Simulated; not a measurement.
# 4-layer 1T-CdI2 (AA) in a perpendicular field, part 2 of 3

What dipole does a perpendicular field induce in the 4-layer 1T-CdI2 (AA), and does the gap follow? A positive field points along +c.

Plane-wave DFT, PBE-D3(BJ), built-in PAW (set soft_1); PAW set soft_1.

So far. Step 2 (Relaxation): The lattice constant a goes from 4.330 to 4.243 Å.

### 3. Atoms held, field 0

A sawtooth potential applies the field, turning back in the middle of the vacuum. With the dipole correction the typed value is the field outside the slab. The induced dipole is small, so the SCF threshold is tight.

The cell differs from the one that the last finished run ended in (c 70.192 → 41.968 Å).

Contents of input.yaml:

```yaml
crystal:
  lattice:
    - [4.2427021475, 0.0, 0.0]
    - [-2.1213510738, 3.6742878405, 0.0]
    - [0.0, 0.0, 41.9678365361]
  atoms:
    - { symbol: I, position: [0.6666666667, 0.3333333333, 0.2144499394] }
    - { symbol: Cd, position: [0.0, 0.0, 0.2558386156] }
    - { symbol: I, position: [0.3333333333, 0.6666666667, 0.2970903871] }
    - { symbol: I, position: [0.6666666667, 0.3333333333, 0.3774183886] }
    - { symbol: Cd, position: [0.0, 0.0, 0.418640238] }
    - { symbol: I, position: [0.3333333333, 0.6666666667, 0.459862732] }
    - { symbol: I, position: [0.6666666667, 0.3333333333, 0.540137268] }
    - { symbol: Cd, position: [0.0, 0.0, 0.581359762] }
    - { symbol: I, position: [0.3333333333, 0.6666666667, 0.6225816114] }
    - { symbol: I, position: [0.6666666667, 0.3333333333, 0.7029096129] }
    - { symbol: Cd, position: [0.0, 0.0, 0.7441613844] }
    - { symbol: I, position: [0.3333333333, 0.6666666667, 0.7855500606] }
kpoints:
  mp_grid: { grid: [12, 12, 1] }
  band_path:
    path: [[0, 0, 0], [0.5, 0, 0], [0.33333333, 0.33333333, 0], [0, 0, 0]]
    npoints: 16
hamiltonian:
  xc: pbe
  dispersion: d3bj
  pseudopotentials: { kind: paw, paw: { folder: soft_1 } }
scf:
  occupations: { method: fermi_dirac, width: 0.02585 }
  convergence: { dr2_threshold: 1.0e-10 }
efield:
  axis: 3
  dipole_correction: true
  ramp_position: 0.97
  ramp_width: 0.06
  amplitude: 0
output:
  dos: { projected: true, e_range: [-6, 5] }
  write_potential: true
  write_density: true
  volumetric_format: npy
  elf: true
```

Started as:

```bash
$ dft run input.yaml --threads 4 --pin off --max-ram 12288MiB --backend cpu --events-out ev --progress --plain --runs-dir out
```

Numbers of over 12 decimals in the logs are rounded to 6 here.

Log:

```text
[...]
Crystal: 12 atoms, lattice volume = 654.233 Å³
Basis set: ecut = 420 eV, 12735 PW (Γ)
Bands: 130, of which v1, the nominal top of the filled ones, is band 108 counted from 1 (107 counted from 0)
Symmetry: 6 space group operations
k-points: 19 of 144 (time reversal used)
[...]
SCF iter   1: F=—  HF=-93134.185647 eV  |F-HF|=—  |Δ(HF+E_count)|=         —  Δρ=1.58e-2  dr2=4.48e0  ethr=2.11e-3  p=0.000 e·Å  D=2.51e-13 V/Å  ΔV_dip=-0.00 eV  dr2_dipole=2.55e-10  V_vac-E_F(+/−)=4.87/4.87 eV  ⟨swp⟩=3.8  Hψ=14137  notcnv=0
efield: sawtooth ramp at fractional position 0.9700 (set: `efield.ramp_position`, or a place that a band, a saddle search or an elastic batch's reference lends), width 0.0600; the density the first Hamiltonian is built on has a dipole p = 0.000 e·Å; the dipole correction subtracts the counter field D = 2.51e-13 V/Å, which shifts the + side's vacuum level by -0.00 eV against the − side's; the planar-averaged density in the ramp window peaks in size at 8.5e-7 e/Å³
[...]
SCF iter   2: F=—  HF=-93133.000391 eV  |F-HF|=—  |Δ(HF+E_count)|=    1.19e0  Δρ=8.18e-3  dr2=5.30e-1  ethr=2.08e-3  p=0.000 e·Å  D=2.64e-6 V/Å  ΔV_dip=-0.00 eV  dr2_dipole=5.43e-10  V_vac-E_F(+/−)=5.14/5.14 eV  ⟨swp⟩=4.2  Hψ=4418  notcnv=0  defer=32
[...]
SCF iter  12: F=-93132.865709 eV  HF=-93132.865709 eV  |F-HF|=2.76e-10  |Δ(HF+E_count)|=  7.57e-10  Δρ=8.68e-8  dr2=6.49e-11  ethr=1.00e-12  p=0.000 e·Å  D=1.24e-8 V/Å  ΔV_dip=-0.00 eV  dr2_dipole=1.54e-14  V_vac-E_F(+/−)=5.06/5.06 eV  ⟨swp⟩=13.5  Hψ=12608  notcnv=0
SCF 1 converged in 12 iterations: F = -93132.865709 eV  dr2 = 6.49e-11
[...]
NSCF: frozen V_eff on 49 k-points
efield: sawtooth ramp at fractional position 0.9700 (kept from the solve that this one continues, or follows in the run), width 0.0600; the density the first Hamiltonian is built on has a dipole p = 0.000 e·Å; the dipole correction subtracts the counter field D = 1.24e-8 V/Å, which shifts the + side's vacuum level by -0.00 eV against the − side's; the planar-averaged density in the ramp window peaks in size at 7.9e-7 e/Å³
[...]
SCF converged after 12 iterations
Free energy (F): -93132.865709 eV
[...]
Internal energy: -93132.865709 eV  (E = F + TS)
E sigma→0 (E₀):  -93132.865709 eV
Fermi energy:    3.151632 eV
Dipole field:    D = -0.000000 V/Å  (p = -0.000000 e·Å, saw-weighted, corrected)
Work function:   Φ+ = 5.0622 eV   Φ− = 5.0622 eV
Levels:          The Fermi level and band energies are counted from a zero that moves with the ramp; work functions are not
[...]
--- Band table (eV; the first three rows and the last of 19) ---
  k-point 0: bands = [... 104 lower, 1.9346, 1.9346, 1.9582, 1.9582, 4.5021, 4.7738, 5.1385, 5.4585, ... 18 higher]
  k-point 1: bands = [... 104 lower, 1.8238, 1.8876, 1.9408, 1.9700, 4.7877, 4.9893, 5.2626, 5.4946, ... 18 higher]
  k-point 2: bands = [... 104 lower, 1.8166, 1.8525, 1.9215, 1.9632, 5.1791, 5.2530, 5.3623, 5.4679, ... 18 higher]
  k-point 18: bands = [... 104 lower, 1.4329, 1.4329, 1.6313, 1.6313, 4.6447, 4.8463, 5.0993, 5.3098, ... 18 higher]
```

The job ended after 87 s (4 threads of Intel Xeon Platinum 8488C (Sapphire Rapids), shared host; peak memory 3.8 GiB).

Numbers from this step:

```yaml
dipole_along_the_normal: -2.89e-7 e·Å
gap_along_the_path: 2.329 eV
smallest_direct_gap_along_the_path: 2.485 eV
ionisation_energy_upper_face: 6.242 eV
electron_affinity_upper_face: 3.914 eV
gap_the_smaller_of_path_and_mesh: 2.329 eV
```

Running mean over a fixed 2.8 Å (it still follows the layers) of the planar mean; the ramp of the sawtooth is left out. Table of electron's electrostatic potential energy less the Fermi level by z:

| z (Å) | electron's electrostatic potential energy less the Fermi level (eV) |
| --- | --- |
| 4 | 5.06 |
| 6 | 5.01 |
| 8 | 0.585 |
| 10 | -3.84 |
| 12 | -3.61 |
| 14 | 0.929 |
| 16 | -2.87 |
| 18 | -3.68 |
| 20 | -0.634 |
| 22 | -0.725 |
| 24 | -3.66 |
| 26 | -2.78 |
| 28 | 0.917 |
| 30 | -3.67 |
| 32 | -3.86 |
| 34 | 0.702 |
| 36 | 5.01 |
| 38 | 5.06 |

The density of states has structure finer than the step of the table below, so its rows give means over 0.2 eV, whole bins alone (the curve runs from -6 to 3.13 eV). Peaks (eV: height): -4.95: 29.8, -4.87: 26.4, -4.65: 20.1, -1.97: 23.0, -1.81: 28.7, -1.67: 26.2, -1.48: 51.9.

Density of states against energy, zero at the Fermi level of the run, which the smearing sets inside the gap; means over each step:

energy (eV), density of states (states/eV a cell) and a bar:
```
     -5.4        0.0 
     -5.2        0.1 
     -5.0       12.1 ##############
     -4.8       17.5 ####################
     -4.6        8.6 ##########
     -4.4        2.1 ##
     -4.2        3.0 ####
     -4.0        6.6 ########
     -3.8        8.6 ##########
     -3.6        7.2 ########
     -3.4        6.6 ########
     -3.2       11.8 ##############
     -3.0       12.7 ###############
     -2.8       14.3 ################
     -2.6       15.1 #################
     -2.4       12.9 ###############
     -2.2       11.1 #############
     -2.0       15.8 ##################
     -1.8       19.2 ######################
     -1.6       24.2 ############################
     -1.4       26.0 ##############################
     -1.2        4.7 #####
     -1.0        0.0 
     -0.8        0.0 
     -0.6        0.0 
     -0.4        0.0 
     -0.2        0.0 
      0.0        0.0 
      0.2        0.0 
      0.4        0.0 
      0.6        0.0 
      0.8        0.0 
      1.0        0.0 
      1.2        1.2 #
      1.4        4.3 #####
      1.6        8.6 ##########
      1.8        9.2 ###########
      2.0       10.0 ############
      2.2        6.2 #######
      2.4        1.2 #
      2.6        0.0
```

Projected DOS per atom over height of the atomic layer and energy from the Fermi level. Layers: I Cd I I Cd I I Cd I I Cd I from below.

Ten even steps from '_' (0.00 states/eV) to '@' (3.21 states/eV), each cell a mean:
```
________________________
________________________
..::....::....::....::..
..--....--....--....--..
__..____..____..____..__
________________________
________________________
________________________
________________________
________________________
::__::--__----__--::__::
%%__@@%%__%%%%__%%@@__%%
**__==++__++++__++==__**
++__==++__====__++==__++
++__++==__====__==++__++
::__----__----__----__::
::__----__----__----__::
..__....__....__....__..
::::::............::::::
::--::------------::--::
________________________
________________________
```
Columns: height of the atomic layer (Å) from 9 to 33.0 (not evenly spaced); rows upwards: energy from the Fermi level (eV) from -5.96 to 3.13.

The electronic bands at the labelled points (eV, zero at the Fermi level of the run, which the smearing sets inside the gap):

| point | band 105 | band 106 | band 107 | band 108 | band 109 | band 110 | band 111 | band 112 |
| --- | --- | --- | --- | --- | --- | --- | --- | --- |
| Γ | -1.22 | -1.22 | -1.19 | -1.19 | 1.35 | 1.62 | 1.99 | 2.31 |
| halfway | -1.37 | -1.37 | -1.28 | -1.23 | 1.76 | 1.92 | 2.10 | 2.25 |
| M | -1.62 | -1.52 | -1.41 | -1.34 | 1.15 | 1.18 | 1.29 | 1.42 |
| halfway | -1.70 | -1.69 | -1.54 | -1.49 | 1.56 | 1.61 | 1.67 | 1.72 |
| K | -1.72 | -1.72 | -1.52 | -1.52 | 1.49 | 1.69 | 1.95 | 2.16 |
| halfway | -1.70 | -1.49 | -1.37 | -1.34 | 2.06 | 2.09 | 2.13 | 2.14 |
| Γ | -1.22 | -1.22 | -1.19 | -1.19 | 1.35 | 1.62 | 1.99 | 2.31 |

Electrostatic potential energy in the ca plane at fractional y = 0.000, with atoms of Cd within 0.2 Å of it. With pseudopotentials it is smooth inside the atoms' cores, unlike the true potential.

Ten even steps from '0' (-24 eV) to '9' (8 eV), each cell a mean:
```
99999999999999999999973000048999999999987200
99999999999999999999986200368999999999998510
99999999999999999999988655788999999999998865
99999999999999999998888888888889999999888888
99999999999999999987788999988788999998778999
99999999999999999987788999987778999998778899
99999999999999999988888999988888999998888899
99999999999999999999888877888899999999888887
99999999999999999999987423578999999999998642
99999999999999999999984000158999999999997300
99999999999999999999972000048999999999986100
```
Columns run along c (16.0 Å, from fractional 0.04 to 0.43 of the cell; values clipped at the 3rd and 97th percentile), rows up along a (4.2 Å). Atoms in or near the plane, at fractional coordinates: Cd at (0.26, 0.00), Cd at (0.42, 0.00).

Valence density in the ca plane at fractional y = 0.000, with atoms of Cd within 0.2 Å of it. It is the smooth field of the valence electrons, not physical close to the nuclei.

Values in e/Å³, 6 rows by 16 columns, each cell a mean:
```
 0  0  0  0  0  0  0  0  5  6  0  0  0  0  0  7
 0  0  0  0  0  0  0  0  0  0  0  0  0  0  0  0
 0  0  0  0  0  0  0  0  0  0  0  0  0  0  0  0
 0  0  0  0  0  0  0  0  0  0  0  0  0  0  0  0
 0  0  0  0  0  0  0  0  1  1  0  0  0  0  0  1
 0  0  0  0  0  0  0  0  7  9  0  0  0  0  0 10
```
Columns run along c (16.0 Å, from fractional 0.04 to 0.43 of the cell), rows up along a (4.2 Å). Atoms in or near the plane, at fractional coordinates: Cd at (0.26, 0.00), Cd at (0.42, 0.00).

ELF in the ca plane at fractional y = 0.000, with atoms of Cd within 0.2 Å of it. It is the smooth field of the valence electrons, not physical close to the nuclei.

Values, 6 rows by 16 columns, each cell a mean:
```
0.00 0.00 0.00 0.00 0.00 0.01 0.05 0.12 0.39 0.43 0.13 0.05 0.01 0.06 0.14 0.46
0.00 0.00 0.00 0.00 0.01 0.11 0.41 0.46 0.19 0.18 0.44 0.38 0.05 0.40 0.42 0.18
0.00 0.00 0.00 0.00 0.03 0.30 0.70 0.72 0.31 0.26 0.71 0.64 0.11 0.67 0.69 0.23
0.00 0.00 0.00 0.00 0.02 0.26 0.66 0.69 0.28 0.24 0.68 0.60 0.10 0.64 0.66 0.21
0.00 0.00 0.00 0.00 0.00 0.06 0.28 0.33 0.21 0.21 0.31 0.26 0.03 0.28 0.30 0.22
0.00 0.00 0.00 0.00 0.00 0.00 0.02 0.10 0.47 0.53 0.12 0.03 0.01 0.03 0.13 0.57
```
Columns run along c (16.0 Å, from fractional 0.04 to 0.43 of the cell), rows up along a (4.2 Å). Atoms in or near the plane, at fractional coordinates: Cd at (0.26, 0.00), Cd at (0.42, 0.00).

The gap is 2.33 eV, with the valence edge 6.24 eV and the conduction edge 3.91 eV under the upper vacuum level. Spin-orbit coupling, left out in this run, matters for the bands of elements this heavy.

### 4. Atoms held, field 0.1 V/Å

Edit input.yaml of step 3 so:

```diff
@@ -35,5 +35,4 @@
   ramp_width: 0.06
-  amplitude: 0
+  amplitude: 0.1
 output:
-  dos: { projected: true, e_range: [-6, 5] }
   write_potential: true
@@ -41,2 +40 @@
   volumetric_format: npy
-  elf: true
```

Log:

```text
[...]
Crystal: 12 atoms, lattice volume = 654.233 Å³
Basis set: ecut = 420 eV, 12735 PW (Γ)
Bands: 130, of which v1, the nominal top of the filled ones, is band 108 counted from 1 (107 counted from 0)
Symmetry: 6 space group operations
k-points: 19 of 144 (time reversal used)
[...]
k-point 0: bands = [... 104 lower, 1.9708, 1.9708, 2.1333, 2.1333, 4.4404, 4.7866, 5.1450, 5.4981, ... 18 higher]
  k-point 1: bands = [... 104 lower, 1.8312, 1.9345, 1.9702, 2.1378, 4.7102, 5.0025, 5.2717, 5.5473, ... 18 higher]
  k-point 2: bands = [... 104 lower, 1.8006, 1.8662, 1.9433, 2.1171, 5.0553, 5.2396, 5.3933, 5.5723, ... 18 higher]
  k-point 18: bands = [... 104 lower, 1.4189, 1.4395, 1.6851, 1.7109, 4.5804, 4.8430, 5.0988, 5.3764, ... 18 higher]
[key lines of the parts left out:]
SCF converged after 13 iterations
Free energy (F): -93132.875102 eV
Fermi energy:    3.163207 eV
Dipole field:    D = 0.051961 V/Å  (p = 0.187866 e·Å, saw-weighted, corrected)
```

Run time: 89 s. Hardware: 4 threads; peak memory 3.3 GiB; 5.9 min of CPU time.

The dipole is 0.188 e·Å, and the gap 2.020 eV.

### 5. Single point, field -0.1 V/Å

Edit input.yaml of step 4 so:

```diff
@@ -35,3 +35,3 @@
   ramp_width: 0.06
-  amplitude: 0.1
+  amplitude: -0.1
 output:
```

Log:

```text
[...]
Crystal: 12 atoms, lattice volume = 654.233 Å³
Basis set: ecut = 420 eV, 12735 PW (Γ)
Bands: 130, of which v1, the nominal top of the filled ones, is band 108 counted from 1 (107 counted from 0)
Symmetry: 6 space group operations
k-points: 19 of 144 (time reversal used)
[...]
k-point 0: bands = [... 104 lower, 1.9708, 1.9708, 2.1333, 2.1333, 4.4404, 4.7866, 5.1450, 5.4981, ... 18 higher]
  k-point 1: bands = [... 104 lower, 1.8312, 1.9345, 1.9702, 2.1378, 4.7102, 5.0025, 5.2717, 5.5473, ... 18 higher]
  k-point 2: bands = [... 104 lower, 1.8006, 1.8662, 1.9433, 2.1171, 5.0553, 5.2396, 5.3933, 5.5723, ... 18 higher]
  k-point 18: bands = [... 104 lower, 1.4189, 1.4395, 1.6851, 1.7109, 4.5804, 4.8430, 5.0988, 5.3764, ... 18 higher]
[key lines of the parts left out:]
SCF converged after 13 iterations
Free energy (F): -93132.875102 eV
Fermi energy:    3.163207 eV
Dipole field:    D = -0.051961 V/Å  (p = -0.187866 e·Å, saw-weighted, corrected)
```

Elapsed: 89 s, on 4 threads; peak memory 3.3 GiB.

The dipole is -0.188 e·Å, and the gap 2.020 eV.

### 6. Atoms held, field 0.2 V/Å

Edit input.yaml of step 5 so:

```diff
@@ -35,3 +35,3 @@
   ramp_width: 0.06
-  amplitude: -0.1
+  amplitude: 0.2
 output:
```

Log:

```text
[...]
Crystal: 12 atoms, lattice volume = 654.233 Å³
Basis set: ecut = 420 eV, 12735 PW (Γ)
Bands: 130, of which v1, the nominal top of the filled ones, is band 108 counted from 1 (107 counted from 0)
Symmetry: 6 space group operations
k-points: 19 of 144 (time reversal used)
[...]
k-point 0: bands = [... 104 lower, 2.0800, 2.0800, 2.3425, 2.3425, 4.3016, 4.7856, 5.1732, 5.6009, ... 18 higher]
  k-point 1: bands = [... 104 lower, 1.9308, 2.0518, 2.1366, 2.3442, 4.5525, 4.9857, 5.3118, 5.6745, ... 18 higher]
  k-point 2: bands = [... 104 lower, 1.7442, 1.9805, 2.0130, 2.3187, 4.8633, 5.1776, 5.4581, 5.7554, ... 18 higher]
  k-point 18: bands = [... 104 lower, 1.4339, 1.4742, 1.8174, 1.8655, 4.4377, 4.8077, 5.1281, 5.5206, ... 18 higher]
[key lines of the parts left out:]
SCF converged after 13 iterations
Free energy (F): -93132.903285 eV
Fermi energy:    3.169526 eV
Dipole field:    D = 0.103949 V/Å  (p = 0.375830 e·Å, saw-weighted, corrected)
```

Elapsed: 1.8 min, on 4 threads; peak memory 3.2 GiB.

The dipole is 0.376 e·Å, and the gap 1.619 eV.

(Part 2 of 3 ends here.)

[Logs are printed without paths, hosts, clocks, repeated set-up lines and the standing remarks that a program may print on its own settings, such as how far it seeks lower states.]

[Hosts, paths, dates, database ids (printed as entryN), source tags and the programs' standing remarks are cut or masked in the printed files.]

[Maps of the electrostatic potential energy from the program leave out the sawtooth potential of an applied field or a dipole correction, so their vacuum need not be flat; planar profiles and work functions include it.]
